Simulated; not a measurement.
# W2N monolayer: following an unstable mode, part 2 of 3

Wanted: the energy along a soft mode of W2N monolayer and the structure at the end.

DFT PBEsol, scalar-relativistic, plane waves, PAW; PAW set soft_1.

So far, highest frequency on the path or at a solved wavevector (cm⁻¹): step 2 (response at finite wavevector) 609. Also lowest frequency on the path (cm⁻¹): step 2 -81.2.

**5. Energy along the mode, all amplitudes (two of the runs are shown above)**

An imaginary frequency means negative curvature, so the energy should fall and then rise again as anharmonic terms take over.

Numbers from this step:

| Item | Value |
| --- | --- |
| depth at the lowest point sampled | 2.477 meV/atom |
| largest atomic shift at that point | 0.08 Å |

Energy from the parent against largest atomic shift:

```
largest atomic shift (Å)  energy from the parent (meV/atom)
                  0.0000                                  0
                  0.0400                             -0.912
                  0.0800                              -2.48
                  0.1400                             -0.345
                  0.2200                               26.3
```

Displacement at unit largest shift by atom:

```
atom  x (Å)   y (Å)   z (Å)   size
  N1  0.000   0.998  -0.055  1.000
  N2  0.000  -0.998   0.055  1.000
  W3  0.000  -0.054   0.606  0.608
  W4  0.000   0.054  -0.606  0.608
  W5  0.000   0.054  -0.606  0.608
  W6  0.000  -0.054   0.606  0.608
```

The lowest of the steps tried is at 0.08 Å, 2.48 meV/atom below the parent; the bottom of the well need not coincide with a step.

**6. Relaxation from the frozen mode**

Starting from the lowest point found, all atoms and the cell are let go, so that strain and other modes of the same symmetry can join in.

The program solves this slab on a cell height of its own, 29.7 Å, in place of the one typed.

input.yaml

```yaml
crystal:
  lattice:
    - [2.7570046102, 0.0, 0.0]
    - [0.0, 4.7752720615, 0.0]
    - [0.0, 0.0, 28.6]
  atoms:
    - { symbol: "N", position: [1.0, 0.0167277492, 0.3494969136] }
    - { symbol: "N", position: [0.5, 0.4832722508, 0.3498037858] }
    - { symbol: W, position: [0.0, 0.3324367849, 0.4016262607] }
    - { symbol: W, position: [0.5, 0.8342298818, 0.3982352628] }
    - { symbol: W, position: [0.5, 0.1675632151, 0.2976744387] }
    - { symbol: W, position: [1.0, 0.6657701182, 0.3010654366] }
  periodic: [true, true, false]
kpoints:
  mp_grid: { grid: [12, 8, 1] }
hamiltonian:
  xc: pbesol
  pseudopotentials: { kind: paw, paw: { folder: soft_1 }, xc_functional: pbe }
scf:
  occupations: { method: methfessel_paxton, width: 0.2 }
output:
  forces: true
  stress: true
  eigenvalues: true
  write_density: true
  write_potential: true
  elf: true
  volumetric_format: npy
relax:
  adjacent_minimum: "off"
  f_tol: 0.002
  max_steps: 120
  cell: { stress_2d_tol: 0.005 }
```

Launch:

```console
$ dft run input.yaml --threads 4 --pin off --max-ram 16384MiB --backend cpu --events-out ev --progress --plain --runs-dir out
```

Numbers of over 12 decimals in the logs are rounded to 6 here.

What it wrote:

```text
[...]
Crystal: 6 atoms, lattice volume = 391.620 Å³
Basis set: ecut = 420 eV, 7661 PW (Γ), exchange–correlation on 40×64×400 points (8 copies of the dense FFT grid, shifted against one another)
Bands: 40, of which v1, the nominal top of the filled ones, is band 33 counted from 1 (32 counted from 0)
Symmetry: 4 space group operations
[...]
k-points: 35 of 96
[...]
SCF iter   1: F=—  HF=-41785.413025 eV  |F-HF|=—  |Δ(HF+E_count)|=         —  Δρ=5.21e-2  dr2=1.47e1  ethr=3.10e-3  ⟨swp⟩=11.8  Hψ=10059  notcnv=0
[...]
SCF iter  10: F=-41781.847426 eV  HF=-41781.847426 eV  |F-HF|=7.44e-8  |Δ(HF+E_count)|=   1.79e-7  S|Δr|=    0.00e0  Δρ=2.64e-6  dr2=3.56e-8  ethr=1.52e-10  ⟨swp⟩=27.9  Hψ=19238  notcnv=0
SCF 1 converged in 10 iterations: F = -41781.847426 eV  dr2 = 3.56e-8
[...]
relax step   1: F+E_penalty+E_count = -41781.84742636 eV  Δ(F+E_penalty+E_count) = +0.000e0 eV  max|allowed force component| = 1.977e-1 eV/Å  Δτ_max = 0.0000 Å  P = +0.052 N/m  Ω = 391.620 Å³  fix = [c, alpha, beta]  reactions: c -0.000 N/m; alpha +0.000 N/m/rad  (10 SCF iters, dr2 threshold 1.00e-7 eV, accepted)
Crystal: 6 atoms, lattice volume = 392.985 Å³
Basis set: ecut = 420 eV, 7691 PW (Γ), exchange–correlation on 40×64×400 points (8 copies of the dense FFT grid, shifted against one another)
[...]
iter 1 solved again at ethr=5.69e-6 eV; its pass at ethr=3.10e-3 eV (dr2=3.76e-3 eV) is discarded
[...]
SCF iter   6: F=-41781.852615 eV  HF=-41781.852615 eV  |F-HF|=1.37e-7  |Δ(HF+E_count)|=   6.37e-7  S|Δr|=    0.00e0  Δρ=4.21e-6  dr2=9.67e-8  ethr=9.09e-10  ⟨swp⟩=25.5  Hψ=19087  notcnv=0
SCF 2 converged in 6 iterations: F = -41781.852615 eV  dr2 = 9.67e-8
relax step   2: F+E_penalty+E_count = -41781.85261495 eV  Δ(F+E_penalty+E_count) = -5.189e-3 eV  max|allowed force component| = 8.808e-2 eV/Å  Δτ_max = 0.0199 Å  P = -0.224 N/m  Ω = 392.985 Å³  energy of the carried Pulay correction = -3.529e-4 eV  fix = [c, alpha, beta]  reactions: c -0.000 N/m; alpha -0.000 N/m/rad  (6 SCF iters, dr2 threshold 6.00e-7 eV, accepted)
Crystal: 6 atoms, lattice volume = 393.020 Å³
Basis set: ecut = 420 eV, 7703 PW (Γ), exchange–correlation on 40×64×400 points (8 copies of the dense FFT grid, shifted against one another)
[...]
SCF iter   6: F=-41781.854753 eV  HF=-41781.854753 eV  |F-HF|=9.14e-8  |Δ(HF+E_count)|=   2.75e-7  S|Δr|=    0.00e0  Δρ=3.35e-6  dr2=7.20e-8  ethr=7.35e-10  ⟨swp⟩=18.0  Hψ=16019  notcnv=0
SCF 3 converged in 6 iterations: F = -41781.854753 eV  dr2 = 7.20e-8
relax step   3: F+E_penalty+E_count = -41781.85475295 eV  Δ(F+E_penalty+E_count) = -2.138e-3 eV  max|allowed force component| = 1.041e-1 eV/Å  Δτ_max = 0.0156 Å  P = +0.142 N/m  Ω = 393.020 Å³  energy of the carried Pulay correction = -3.621e-4 eV  fix = [c, alpha, beta]  reactions: c +0.000 N/m; alpha +0.000 N/m/rad  (6 SCF iters, dr2 threshold 4.85e-7 eV, accepted)
[...]
relax step   4: F+E_penalty+E_count = -41781.85529421 eV  Δ(F+E_penalty+E_count) = -5.413e-4 eV  max|allowed force component| = 6.427e-2 eV/Å  Δτ_max = 0.0145 Å  P = -0.411 N/m  Ω = 394.209 Å³  energy of the carried Pulay correction = -6.684e-4 eV  fix = [c, alpha, beta]  reactions: c -0.000 N/m; alpha -0.000 N/m/rad  (5 SCF iters, dr2 threshold 6.00e-7 eV, accepted)
[...]
relax step   5: F+E_penalty+E_count = -41781.85583926 eV  Δ(F+E_penalty+E_count) = -5.451e-4 eV  max|allowed force component| = 2.069e-2 eV/Å  Δτ_max = 0.0038 Å  P = +0.058 N/m  Ω = 393.819 Å³  energy of the carried Pulay correction = -5.681e-4 eV  fix = [c, alpha, beta]  reactions: c +0.000 N/m; alpha +0.000 N/m/rad  (5 SCF iters, dr2 threshold 3.46e-7 eV, accepted)
[...]
relax step   6: F+E_penalty+E_count = -41781.85586408 eV  Δ(F+E_penalty+E_count) = -2.482e-5 eV  max|allowed force component| = 2.775e-3 eV/Å  Δτ_max = 0.0013 Å  P = +0.006 N/m  Ω = 393.825 Å³  energy of the carried Pulay correction = -5.697e-4 eV  fix = [c, alpha, beta]  reactions: c -0.000 N/m; alpha +0.000 N/m/rad  (5 SCF iters, dr2 threshold 2.67e-8 eV, accepted)
[...]
relax step   7: F+E_penalty+E_count = -41781.85586253 eV  Δ(F+E_penalty+E_count) = +1.545e-6 eV  max|allowed force component| = 8.576e-4 eV/Å  Δτ_max = 0.0002 Å  P = +0.001 N/m  Ω = 393.840 Å³  energy of the carried Pulay correction = -5.734e-4 eV  fix = [c, alpha, beta]  reactions: c -0.000 N/m; alpha +0.000 N/m/rad  (5 SCF iters, dr2 threshold 7.58e-10 eV, accepted)
[...]
relax step   8: F+E_penalty+E_count = -41781.85650584 eV  Δ(F+E_penalty+E_count) = -6.433e-4 eV  max|allowed force component| = 8.413e-4 eV/Å  Δτ_max = 0.0000 Å  P = +0.009 N/m  Ω = 393.840 Å³  fix = [c, alpha, beta]  reactions: c +0.000 N/m; alpha +0.000 N/m/rad  stress off target by 1.77e-2 N/m on what of the cell is left free  SCF on the basis re-selected at this cell (its energy is not comparable with the rows above)  (8 SCF iters)
[...]
relax step   9: F+E_penalty+E_count = -41781.85649989 eV  Δ(F+E_penalty+E_count) = +5.946e-6 eV  max|allowed force component| = 5.061e-4 eV/Å  Δτ_max = 0.0002 Å  P = +0.001 N/m  Ω = 393.865 Å³  energy of the carried Pulay correction = -6.597e-6 eV  fix = [c, alpha, beta]  reactions: c -0.000 N/m; alpha -0.000 N/m/rad  (5 SCF iters, dr2 threshold 4.64e-10 eV, accepted)
[...]
SCF iter   1: F=—  HF=-41781.856678 eV  |F-HF|=—  |Δ(HF+E_count)|=         —  Δρ=7.57e-7  dr2=8.85e-10  ethr=5.93e-8  ⟨swp⟩=10.0  Hψ=19067  notcnv=0
eigensolver tolerance schedule: the retry pair's looser diagonalisation over-reported the residual by 44209.37 of it (diagonalisation noise at 5.46 of the residual, at the tolerance the schedule requests for it); recorded, not acted on — ethr = c·dr2/N_el stays at c = 1.0e-1
[...]
SCF iter   2: F=—  HF=-41781.856505 eV  |F-HF|=—  |Δ(HF+E_count)|=   1.73e-4  S|Δr|=    0.00e0  Δρ=8.62e-7  dr2=1.44e-9  ethr=1.34e-12  ⟨swp⟩=8.6  Hψ=7955  notcnv=0
[...]
SCF iter   7: F=-41781.856505 eV  HF=-41781.856505 eV  |F-HF|=1.46e-11  |Δ(HF+E_count)|=  2.91e-11  S|Δr|=    0.00e0  Δρ=1.51e-8  dr2=3.11e-13  ethr=1.00e-12  ⟨swp⟩=9.4  Hψ=9159  notcnv=0
SCF 10 converged in 7 iterations: F = -41781.856505 eV  dr2 = 3.11e-13
relax step  10: F+E_penalty+E_count = -41781.85650507 eV  Δ(F+E_penalty+E_count) = -5.173e-6 eV  max|allowed force component| = 5.101e-4 eV/Å  Δτ_max = 0.0000 Å  P = +0.001 N/m  Ω = 393.865 Å³  fix = [c, alpha, beta]  reactions: c -0.000 N/m; alpha +0.000 N/m/rad  stress off target by 1.48e-3 N/m on what of the cell is left free  SCF on the basis re-selected at this cell (its energy is not comparable with the rows above)  (7 SCF iters)
[...]
WARN: The input density's exchange-correlation potential varies sharply where the density is thin. Do not read a vacuum level from v_tot or v_xc, or from such a field of the output density. On a cell that repeats whose density bears no net charge and no dipole along the vacuum's axis use v_es (v_loc + v_h of the components); under efield.dipole_correction with no amplitude use v_es + v_field, which holds any external [...]
SCF converged after 7 iterations
[...]
Free energy (F): -41781.856505 eV
[...]
Internal energy: -41781.859441 eV  (E = F + TS)
E sigma→0 (E₀):  -41781.857239 eV
Entropy (-TS):   0.002936 eV (0.489 meV/atom)
Fermi energy:    -5.445551 eV
[...]
--- Forces (eV/Å), atoms counted from 1 ---
  atom   1  N      0.00000000     0.00020136    -0.00033599
  atom   2  N      0.00000000    -0.00020136     0.00033599
  atom   3  W      0.00000000     0.00051014    -0.00005211
  atom   4  W      0.00000000     0.00003391     0.00018988
  atom   5  W      0.00000000    -0.00051014     0.00005211
  atom   6  W      0.00000000    -0.00003391    -0.00018988
  max |Σ_I F_I| component: 5.42e-20 eV/Å
--- 2D stress c σ (N/m, compression-positive) ---
       -0.000321      -0.000000      -0.000000
       -0.000000       0.001478      -0.000000
       -0.000000      -0.000000      -0.000000
  P = ½ c Tr σ = 0.0006 N/m
--- Band table (eV; the first three rows and the last of 35) ---
  k-point 0: bands = [... 29 lower, -6.5686, -6.5663, -6.3536, -6.0977, -5.4113, -4.9187, -4.5429, -4.0772, ... 3 higher]
  k-point 1: bands = [... 29 lower, -6.7491, -6.3389, -6.2047, -6.0677, -5.7273, -5.0217, -4.6251, -4.1128, ... 3 higher]
  k-point 2: bands = [... 29 lower, -6.5851, -6.4514, -6.3790, -5.9248, -5.7665, -5.1914, -4.6621, -4.2594, ... 3 higher]
  k-point 34: bands = [... 29 lower, -6.1939, -5.3533, -5.3533, -4.4953, -4.4953, -3.7229, -3.7229, -2.7830, ... 3 higher]
--- Relaxed structure (8 steps of the walk, 8 accepted, 2 SCFs on fresh bases) ---
  F+E_penalty+E_count = -41781.85650507 eV   max|allowed force component| = 5.101e-4 eV/Å   (the final SCF, on the basis selected at the relaxed cell)
  cell:  # Å, volume = 393.8654 Å³
    - [2.754856, 0, 0]
    - [0, 4.806398, 0]
    - [0, 0, 29.7460442184]
  atoms:
    - { symbol: N, position: [1.000000, 0.023528, 0.335789] }
    - { symbol: N, position: [0.500000, 0.476472, 0.336570] }
    - { symbol: W, position: [3.693894933477004e-19, 0.329822, 0.386461] }
    - { symbol: W, position: [0.500000, 0.833154, 0.381371] }
    - { symbol: W, position: [0.500000, 0.170178, 0.285897] }
    - { symbol: W, position: [1.000000, 0.666846, 0.290987] }
```

Run time: 2.1 min. Hardware: 4 threads of Arm Neoverse V1, shared host; peak memory 1 GiB.

Relaxation path:

```
step  energy less that of the first step (eV)  largest force component (eV/Å)  volume (Å³)
   1                                   0.0000                          0.1977       391.62
   2                                  -0.0052                          0.0881       392.98
   3                                  -0.0073                          0.1041       393.02
   4                                  -0.0079                          0.0643       394.21
   5                                  -0.0084                          0.0207       393.82
   6                                  -0.0084                          0.0028       393.83
   7                                  -0.0084                          0.0009       393.84
  8*                                  -0.0091                          0.0008       393.84
   9                                  -0.0091                          0.0005       393.87
 10*                                  -0.0091                          0.0005       393.87
```

Relaxation steps marked * repeat the geometry before them on a plane-wave basis chosen anew for their cell, so energy and pressure can jump there.

Forces are held to the 4 operations that the run works with; a distortion that breaks them can't arise in this run.

```
cell as run  before  after  change
      a (Å)   2.757  2.755  -0.1 %
      b (Å)   4.775  4.806  +0.7 %
```

The atoms that moved most (Å, along periodic axes as changes of fractional coordinates times the final cell, across vacuum about the mean position):

```
atom     dx      dy      dz  length
  W4  0.000  -0.005  -0.045   0.046
  W6  0.000   0.005   0.045   0.046
  N1  0.000   0.033  -0.007   0.033
  N2  0.000  -0.033   0.007   0.033
  W3  0.000  -0.013   0.009   0.016
  W5  0.000   0.013  -0.009   0.016
```

Final coordinates:

```xyz
6
Lattice="2.7549 0.0000 0.0000 0.0000 4.8064 0.0000 0.0000 0.0000 29.7460" Properties=species:S:1:pos:R:3
N     2.7549    0.1131    9.9884
N     1.3774    2.2901   10.0116
W     0.0000    1.5853   11.4957
W     1.3774    4.0045   11.3443
W     1.3774    0.8179    8.5043
W     2.7549    3.2051    8.6557
```

This step gave:

```
area per atom : 2.207 Å²
```

Valence density in the bc plane at fractional x = 0.000, with atoms of N and W within 0.2 Å of it. It is the smooth field of the valence electrons, not physical close to the nuclei.

Ten steps, logarithmic in the rise over the least value, from '0' (0.0 e/Å³) to '9' (4.9 e/Å³), each cell a mean:
```
00000000000000
00000000000000
00000000000000
00000000000000
00000000000000
00000000000000
00000000000000
00000000000000
00000000000000
00000000000000
00000000000000
00000000000000
00000000000000
22233322222222
44799986444444
88667654333467
76543347899766
34444446888744
11111111111111
00000000000000
00000000000000
00000000000000
00000000000000
00000000000000
```
Columns run along b (4.8 Å), rows up along c (29.7 Å). Atoms in or near the plane, at fractional coordinates: N at (0.02, 0.34), W at (0.33, 0.39), W at (0.67, 0.29).

Electrostatic potential energy in the bc plane at fractional x = 0.000, with atoms of N and W within 0.2 Å of it. With pseudopotentials it is smooth inside the atoms' cores, unlike the true potential.

Ten even steps from '0' (-43 eV) to '9' (0 eV), each cell a mean:
```
99999999999999
99999999999999
99999999999999
99999999999999
99999999999999
99999999999999
99999999999999
99999999999999
99999999999999
99999999999999
99999999999999
99999999999999
99999999999999
99987789999999
87300004888888
23554457888863
55788873111355
98889975222478
99999999999999
99999999999999
99999999999999
99999999999999
99999999999999
99999999999999
```
Columns run along b (4.8 Å; values clipped at the 3rd and 97th percentile), rows up along c (29.7 Å). Atoms in or near the plane, at fractional coordinates: N at (0.02, 0.34), W at (0.33, 0.39), W at (0.67, 0.29).

ELF in the bc plane at fractional x = 0.000, with atoms of N and W within 0.2 Å of it. It is the smooth field of the valence electrons, not physical close to the nuclei.

Values, 24 rows by 14 columns, each cell a mean:
```
0.00 0.00 0.00 0.00 0.00 0.00 0.00 0.00 0.00 0.00 0.00 0.00 0.00 0.00
0.00 0.00 0.00 0.00 0.00 0.00 0.00 0.00 0.00 0.00 0.00 0.00 0.00 0.00
0.00 0.00 0.00 0.00 0.00 0.00 0.00 0.00 0.00 0.00 0.00 0.00 0.00 0.00
0.00 0.00 0.00 0.00 0.00 0.00 0.00 0.00 0.00 0.00 0.00 0.00 0.00 0.00
0.00 0.00 0.00 0.00 0.00 0.00 0.00 0.00 0.00 0.00 0.00 0.00 0.00 0.00
0.00 0.00 0.00 0.00 0.00 0.00 0.00 0.00 0.00 0.00 0.00 0.00 0.00 0.00
0.00 0.00 0.00 0.00 0.00 0.00 0.00 0.00 0.00 0.00 0.00 0.00 0.00 0.00
0.00 0.00 0.00 0.00 0.00 0.00 0.00 0.00 0.00 0.00 0.00 0.00 0.00 0.00
0.00 0.00 0.00 0.00 0.00 0.00 0.00 0.00 0.00 0.00 0.00 0.00 0.00 0.00
0.00 0.00 0.00 0.00 0.00 0.00 0.00 0.00 0.00 0.00 0.00 0.00 0.00 0.00
0.00 0.00 0.00 0.00 0.00 0.00 0.00 0.00 0.00 0.00 0.00 0.00 0.00 0.00
0.00 0.00 0.00 0.00 0.00 0.00 0.00 0.00 0.00 0.00 0.00 0.00 0.00 0.00
0.09 0.08 0.05 0.04 0.03 0.03 0.04 0.05 0.07 0.09 0.09 0.08 0.08 0.09
0.52 0.38 0.20 0.14 0.17 0.17 0.13 0.18 0.36 0.50 0.49 0.47 0.49 0.53
0.45 0.30 0.39 0.62 0.48 0.52 0.57 0.35 0.42 0.63 0.58 0.49 0.45 0.47
0.45 0.57 0.57 0.40 0.33 0.31 0.23 0.16 0.18 0.22 0.23 0.34 0.55 0.60
0.51 0.52 0.46 0.32 0.27 0.26 0.21 0.36 0.48 0.37 0.46 0.43 0.38 0.50
0.56 0.51 0.49 0.55 0.64 0.64 0.41 0.33 0.41 0.41 0.44 0.39 0.37 0.53
0.41 0.39 0.38 0.40 0.43 0.43 0.34 0.19 0.09 0.06 0.08 0.15 0.29 0.39
0.04 0.04 0.04 0.05 0.05 0.05 0.04 0.03 0.02 0.01 0.01 0.02 0.03 0.04
0.00 0.00 0.00 0.00 0.00 0.00 0.00 0.00 0.00 0.00 0.00 0.00 0.00 0.00
0.00 0.00 0.00 0.00 0.00 0.00 0.00 0.00 0.00 0.00 0.00 0.00 0.00 0.00
0.00 0.00 0.00 0.00 0.00 0.00 0.00 0.00 0.00 0.00 0.00 0.00 0.00 0.00
0.00 0.00 0.00 0.00 0.00 0.00 0.00 0.00 0.00 0.00 0.00 0.00 0.00 0.00
```
Columns run along b (4.8 Å), rows up along c (29.7 Å). Atoms in or near the plane, at fractional coordinates: N at (0.02, 0.34), W at (0.33, 0.39), W at (0.67, 0.29).

The distorted start has space group P2_1/m; the relaxation ends in P2_1/m.

**7. The new phase in its own primitive cell**

The relaxed structure is symmetrised, reduced to its primitive cell and relaxed tightly, as its phonons need.

input.yaml

```yaml
crystal:
  lattice:
    - [2.7548559283, 0.0, 0.0]
    - [0.0, 4.8063983816, 0.0]
    - [0.0, 0.0, 29.7460442184]
  atoms:
    - { symbol: "N", position: [1.0, 0.023528477, 0.3357888016] }
    - { symbol: "N", position: [0.5, 0.476471523, 0.3365695078] }
    - { symbol: W, position: [0.0, 0.3298218433, 0.3864609351] }
    - { symbol: W, position: [0.5, 0.833154011, 0.3813710881] }
    - { symbol: W, position: [0.5, 0.1701781567, 0.2858973743] }
    - { symbol: W, position: [1.0, 0.666845989, 0.2909872213] }
  periodic: [true, true, false]
kpoints:
  mp_grid: { grid: [14, 8, 1] }
hamiltonian:
  xc: pbesol
  pseudopotentials: { kind: paw, paw: { folder: soft_1 }, xc_functional: pbe }
scf:
  occupations: { method: methfessel_paxton, width: 0.2 }
output:
  forces: true
  stress: true
  eigenvalues: true
relax:
  adjacent_minimum: "off"
  f_tol: 0.001
  max_steps: 60
  cell: { stress_2d_tol: 0.002 }
```

What it wrote:

```text
[...]
Crystal: 6 atoms, lattice volume = 393.865 Å³
Basis set: ecut = 420 eV, 7719 PW (Γ), exchange–correlation on 40×72×400 points (8 copies of the dense FFT grid, shifted against one another)
Bands: 40, of which v1, the nominal top of the filled ones, is band 33 counted from 1 (32 counted from 0)
Symmetry: 4 space group operations
[...]
k-points: 40 of 112
[...]
cell:  # Å, volume = 393.4149 Å³
    - [2.756919, 0.0, 0.0]
    - [0.0, 4.797307, 0]
    - [0.0, 0, 29.7460442184]
  atoms:
    - { symbol: N, position: [1.0, 0.022675, 0.335841] }
    - { symbol: N, position: [0.5, 0.477325, 0.336517] }
    - { symbol: W, position: [0, 0.330276, 0.386464] }
    - { symbol: W, position: [0.5, 0.833661, 0.381570] }
    - { symbol: W, position: [0.5, 0.169724, 0.285894] }
    - { symbol: W, position: [1.0, 0.666339, 0.290788] }
[key lines of the parts left out:]
SCF converged after 7 iterations
Free energy (F): -41781.861337 eV
Fermi energy:    -5.458864 eV
P = ½ c Tr σ = 0.0001 N/m
```

Wall time 2.3 min (4 threads); peak memory 1 GiB.

Relaxation path:

```
step  energy less that of the first step (eV)  largest force component (eV/Å)  volume (Å³)
   1                                   0.0000                          0.0172       393.87
   2                                  -0.0004                          0.0162       393.46
   3                                  -0.0005                          0.0135       393.57
   4                                  -0.0005                          0.0059       393.48
   5                                  -0.0005                          0.0110       393.35
   6                                  -0.0005                          0.0024       393.43
   7                                  -0.0005                          0.0014       393.42
   8                                  -0.0005                          0.0001       393.42
  9*                                  -0.0004                          0.0001       393.42
  10                                  -0.0004                          0.0000       393.41
 11*                                  -0.0004                          0.0000       393.41
```

Relaxation steps marked * repeat the geometry before them on a plane-wave basis chosen anew for their cell, so energy and pressure can jump there. Relaxation step 5 was tried and not accepted.

Forces are held to the 4 operations that the run works with; a distortion that breaks them can't arise in this run.

```
cell as run  before  after  change
      a (Å)   2.755  2.757  +0.1 %
      b (Å)   4.806  4.797  -0.2 %
```

Final coordinates:

```xyz
6
Lattice="2.7569 0.0000 0.0000 0.0000 4.7973 0.0000 0.0000 0.0000 29.7460" Properties=species:S:1:pos:R:3
N     2.7569    0.1088    9.9900
N     1.3785    2.2899   10.0100
W     0.0000    1.5844   11.4958
W     1.3785    3.9993   11.3502
W     1.3785    0.8142    8.5042
W     2.7569    3.1966    8.6498
```

Numbers from this step:

```yaml
area_per_atom: 2.204 Å²
```

The largest force component left is 0.030 meV/Å, within the tolerances set.

(Continued in part 3 of 3.)

[Logs are printed without paths, hosts, clocks, repeated set-up lines and the standing remarks that a program may print on its own settings, such as how far it seeks lower states.]

[Hosts, paths, dates, database ids (printed as entryN), source tags and the programs' standing remarks are cut or masked in the printed files.]
